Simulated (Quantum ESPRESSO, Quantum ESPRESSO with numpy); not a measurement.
# CdH2 (invented, CdI2 type): deformation potentials from strained cells, part 3 of 3

Aim: how do the band edges of CdH2 (invented, CdI2 type) move and split under small strains? The cell was relaxed beforehand at this level; its volume lies 16.4 % under that of the starting entry.

Quantum ESPRESSO 7.5; DFT PBE, scalar-relativistic, plane waves, SG15 norm-conserving pseudopotentials.

So far. Step 2 (Ground state): At this level the gap is 1.63 eV on the k-mesh of the self-consistent run, which can miss the band edges. Step 3 (Effective masses): The refined gap is 1.601 eV, 33 meV under the value on the ground-state mesh, which misses an extremum.

## (15) Strained cell: along z, -1 %

Input file bands.in:

```
 &control
  verbosity = 'high'
    calculation='bands',
    prefix='x',
    outdir='./tmp',
    pseudo_dir='./pseudo',
 /
 &system
  nbnd = 17
    ibrav=0,
    nat=3,
    ntyp=2,
    ecutwfc=60.0,
    occupations='fixed',
 /
 &electrons
  diago_full_acc = .true.
  diago_thr_init = 1.0d-9
    conv_thr=1.0d-10,
    mixing_beta=0.7,
    electron_maxstep=100,
 /
 ATOMIC_SPECIES
 Cd    112.4140  Cd.upf
 H       1.0080  H.upf
CELL_PARAMETERS angstrom
     3.169670941    0.000000000    0.000000000
    -1.584835470    2.745015557    0.000000000
     0.000000000    0.000000000    5.104715792
ATOMIC_POSITIONS crystal
 Cd     0.000000000   0.000000000   0.000000000
 H      0.333333333   0.666666667   0.199638016
 H      0.666666667   0.333333333   0.800361984
K_POINTS crystal
 4
   0.333333333  0.333333333  0.000000000 1
  -0.472561171  0.236280585  0.000000000 1
  -0.236280585 -0.236280585  0.000000000 1
  -0.236280585  0.472561171  0.000000000 1
```

Command:

```sh
OMP_NUM_THREADS=1 mpirun -n 4 pw.x -nk 4 -in bands.in > bands.out
```

Log:

```text
[banner, memory and clock lines left out]
Program PWSCF v.7.5

     Atomic positions and unit cell read from directory:
     ./tmp/x.save/

     Message from routine setup:
     using ibrav=0 with symmetry is DISCOURAGED, use correct ibrav instead

     G-vector sticks info

     bravais-lattice index     =            0
     lattice parameter (alat)  =       5.9898  a.u.
     unit-cell volume          =     299.7279 (a.u.)^3
     number of atoms/cell      =            3
     number of atomic types    =            2
     number of electrons       =        22.00
[...]
-1.8971   4.1639   4.1639   6.9920  12.1871  12.1871  12.7563  16.0474
    16.0474

          k =-0.4726-0.0000 0.0000 (  2357 PWs)   bands (ev):

   -96.2661 -57.3237 -57.3144 -57.3010  -2.8528  -2.3575  -2.3257  -2.0765
[...]
18.6147

          k =-0.2363-0.4092 0.0000 (  2357 PWs)   bands (ev):

[...]
18.6147

          k =-0.2363 0.4092 0.0000 (  2357 PWs)   bands (ev):

   -96.2661 -57.3237 -57.3144 -57.3010  -2.8528  -2.3575  -2.3257  -2.0765
    -1.8023   1.4728   5.4109   8.6833  10.7927  12.6200  14.1674  15.3240
    18.6147

     XML data file, pseudopotentials, collected wavefunctions
```

Elapsed: 1 s, on 4 MPI ranks of Arm Neoverse V1, shared host; peak memory 0.14 GiB; 3.7 s of CPU time.

From the highest filled level of the list; bands 1 to 11 are filled. Levels at the listed points:

```
     k1       k2  k3  band 9 (eV)  band 10 (eV)  band 11 (eV)  band 12 (eV)  band 13 (eV)  band 14 (eV)
 0.3333   0.3333   0       -7.308        -1.247        -1.247         1.581         6.776         6.776
-0.4726   0.2363   0       -7.213        -3.938             0         3.272         5.382         7.209
-0.2363  -0.2363   0       -7.213        -3.938             0         3.272         5.382         7.209
-0.2363   0.4726   0       -7.213        -3.938             0         3.272         5.382         7.209
```

## (16) Deformation potentials

Levels of different cells share no zero. Differences between bands need none; single edges are taken against the potential at the nuclei and a deep semicore band.

This step: DFT PBE, scalar-relativistic, plane waves, SG15 norm-conserving pseudopotentials (Quantum ESPRESSO with numpy post-processing).

This step gave:

* modulus for uniform scaling (Voigt): 24.9 GPa
* conduction volume potential: -3.585 eV, from the deepest semicore band
* valence volume potential: -1.323 eV, from the deepest semicore band
* longitudinal constants: 67.1, 67.1, 2 GPa, along x, y and z of the run's Cartesian frame, ions relaxed
* effective acoustic potentials: 4.27, 2.13 eV, electrons and holes, as the scattering model takes them: the volume part, with a shear part where a uniaxial potential or b and d were obtained; below cubic symmetry the r.m.s. over the strain directions that were run, each counted once
* bulk modulus: 1.9 GPa
* volume deformation potential of the gap: -2.263 eV, dE_gap/dlnV

Central differences at +-0.01; hydro per unit volume strain; mean over a degenerate set; potential at the nuclei: smooth potential under a Gaussian of 0.2 Å, mean over atoms; neither reference gives absolute potentials. Deformation, by row:

```
strain        band     point  kx (Å⁻¹)  ky (Å⁻¹)  kz (Å⁻¹)  dE/d(strain), from the electrostatic potential at the nuclei (eV)  the same from the deepest semicore band (eV)  lowest branch less the mean (eV)  highest branch less the mean (eV)
 hydro  conduction         K     0.661     1.144         0                                                             -3.755                                        -3.585                                 -                                  -
 hydro     valence  Γ-K 0.71    -0.937         0         0                                                             -1.492                                        -1.323                                 -                                  -
    xx  conduction         K     0.661     1.144         0                                                             -6.182                                        -5.941                                 -                                  -
    xx     valence  Γ-K 0.71    -0.937         0         0                                                             -5.245                                        -5.004                                 -                                  -
    xx     valence  Γ-K 0.71    -0.468    -0.811         0                                                             -0.085                                         0.156                                 -                                  -
    zz  conduction         K     0.661     1.144         0                                                                1.1                                         1.116                                 -                                  -
    zz     valence  Γ-K 0.71    -0.937         0         0                                                             -0.861                                        -0.845                                 -                                  -
```

One per cent more volume, by uniform scaling, moves the gap of 1.60 eV by -23 meV.

## (17) Results

| Item | Value |
| --- | --- |
| modulus for uniform scaling (Voigt) | 24.9 GPa |
| conduction volume potential | -3.585 eV, from the deepest semicore band |
| valence volume potential | -1.323 eV, from the deepest semicore band |
| longitudinal constants | 67.1, 67.1, 2 GPa, along x, y and z of the run's Cartesian frame, ions relaxed |
| effective acoustic potentials | 4.27, 2.13 eV, electrons and holes, as the scattering model takes them: the volume part, with a shear part where a uniaxial potential or b and d were obtained; below cubic symmetry the r.m.s. over the strain directions that were run, each counted once |
| bulk modulus | 1.9 GPa |
| volume deformation potential of the gap | -2.263 eV, dE_gap/dlnV |

The gap changes by -2.26 eV per unit of uniform volume strain; no pressure coefficient is given, since the simple scheme used here fails for monoclinic and triclinic cells, for very soft cells and where levels near the edge can cross. Uniform shrinking of the cell opens the gap. Differences between bands need no reference. Shifts of a single edge depend on the reference, and neither one used here is absolute. Spin–orbit coupling is left out, which can shift and split bands of the heavier elements. The structure was built on a prototype and is not known to exist; its stability against other structures was not tested.

[Launcher and loader lines and one remark on files are left out of these logs.]

[Logs are printed without paths, hosts, clocks, repeated set-up lines and the standing remarks that a program may print on its own settings, such as how far it seeks lower states.]

[Hosts, paths, dates, database ids (printed as entryN), source tags and the programs' standing remarks are cut or masked in the printed files.]
